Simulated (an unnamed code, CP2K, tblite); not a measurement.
## Janus WSSe, 2 layers (53 atoms): runs against a plane-wave reference

The cell holds 53 atoms: 18 W, 17 S and 18 Se. Cell: a = 9.467 Å, b = 9.467 Å, c = 23.650 Å, α = 90.0°, β = 90.0°, γ = 120.0°. It derives from WSeS (Janus WSSe). 2 layers of Janus WSSe (a = 3.22 Å), 3 x 3 cells, biaxial strain -2 %, every second layer slid by 0.000 of a1 + 2 a2; facing planes 3.19 Å apart; 14 Å of vacuum; 1 S removed at random; displaced by a Gaussian of 0.02 Å. Then every atom was moved at random, 0.05 Å r.m.s. a Cartesian component. Regions: layer 1, 27 atoms (9 W, 9 S and 9 Se); layer 2, 26 atoms (9 W, 8 S and 9 Se). Vacuum lies along c.

Geometry: as built.

The reference, a calculation:

```
method                                           : Kohn-Sham DFT, PBE, PAW, plane waves (unnamed code); cutoff 420 eV, Γ point, fermi-dirac smearing of 0.05 eV; PAW set soft_2
r.m.s. force component                           : 1.417 eV/Å
longest force                                    : 5.261 eV/Å
gap (highest filled to lowest empty level) : 0.9803 eV
SCF cycles                                       : 13
time                                             : 39 s on 4 threads of Arm Neoverse V1, shared host
CPU time                                         : 2.4 min
```

**Question.** The same geometry is run in other programs. How far does each lie from the reference?
- CP2K revPBE, PBE potentials, DZVP-MOLOPT-SR, 600/60 Ry, diagonalisation (CP2K 2026.2; 2 threads)
- CP2K PBE, DZVP-MOLOPT-SR, 600/60 Ry, diagonalisation (CP2K 2026.2; 2 threads)
- CP2K PBE, DZVP-MOLOPT-SR, 210/60 Ry, diagonalisation (CP2K 2026.2; 1 thread)
- tblite GFN1-xTB (tblite 0.8.0; 1 thread)
- CP2K PBE, TZV2P-UZH, 600/60 Ry, diagonalisation (CP2K 2026.2; 2 threads)
- CP2K PBE+D3(BJ), DZVP-MOLOPT-SR, 600/60 Ry, diagonalisation (CP2K 2026.2; 2 threads)
- CP2K LDA, DZVP-MOLOPT-SR, 600/60 Ry, diagonalisation (CP2K 2026.2; 2 threads)
- CP2K PBE, DZVP-UZH, 600/60 Ry, diagonalisation (CP2K 2026.2; 2 threads)

Differences are against the plane-wave reference, forces as r.m.s. over components; share is that over the reference's r.m.s. force, slope the least-squares factor from reference forces to these. Total energies of different programs have different zeros and aren't compared.

```
                                                                    run  Δ force, r.m.s. (meV/Å)  share (%)  slope  Δ gap (eV)  cores  CPU time  memory (GiB)
                                                              reference                        -          -      -           -      4   2.4 min           2.3
CP2K revPBE, PBE potentials, DZVP-MOLOPT-SR, 600/60 Ry, diagonalisation                     63.8       4.50  1.008     -0.0361      2         -             -
                   CP2K PBE, DZVP-MOLOPT-SR, 600/60 Ry, diagonalisation                     67.8       4.79  1.002     -0.0344      2         -             -
          CP2K PBE, DZVP-MOLOPT-SR, 210/60 Ry, diagonalisation (coarse)                     66.2       4.67  1.002     -0.0344      1         -             -
                                                        tblite GFN1-xTB                      526       37.1  1.163           -      1         -             -
                        CP2K PBE, TZV2P-UZH, 600/60 Ry, diagonalisation                     62.8       4.43  0.979     -0.0095      2         -             -
            CP2K PBE+D3(BJ), DZVP-MOLOPT-SR, 600/60 Ry, diagonalisation                     87.1       6.15  0.994     -0.0344      2         -             -
                   CP2K LDA, DZVP-MOLOPT-SR, 600/60 Ry, diagonalisation                      406       28.6  0.820      0.0366      2         -             -
                         CP2K PBE, DZVP-UZH, 600/60 Ry, diagonalisation                     45.6       3.22  1.010     -0.0482      2         -             -
```

Rows marked coarse were listed beforehand as settings not expected to be converged; some can still land near the reference.

CPU time is summed over cores on a shared host, where runs went side by side, so it is rough.

The PBE runs in local orbitals, coarse settings apart, differ by 3.2 % (CP2K PBE, DZVP-UZH, 600/60 Ry, diagonalisation) to 4.8 % (CP2K PBE, DZVP-MOLOPT-SR, 600/60 Ry, diagonalisation); basis, grid and potentials can all enter. Tight binding differs by 37 % (tblite GFN1-xTB); it is another model, with fitted parameters of its own, and the xTB methods hold dispersion. Rows with another functional or a dispersion term differ by 4.5 % (CP2K revPBE, PBE potentials, DZVP-MOLOPT-SR, 600/60 Ry, diagonalisation) to 29 % (CP2K LDA, DZVP-MOLOPT-SR, 600/60 Ry, diagonalisation), which mixes the change of model with differences of basis and potentials, some of them made for another functional. Runs with settings chosen to be coarse differ by 4.7 % (CP2K PBE, DZVP-MOLOPT-SR, 210/60 Ry, diagonalisation), their programs' other errors included. Periodic xTB results under one method name differ between programs and library versions. The electronic-structure runs sample only Γ, in a cell whose shortest periodic width is 8 Å.

[Logs are printed without paths, hosts, clocks, repeated set-up lines and the standing remarks that a program may print on its own settings, such as how far it seeks lower states.]

[Hosts, paths, dates, database ids (printed as entryN), source tags and the programs' standing remarks are cut or masked in the printed files.]
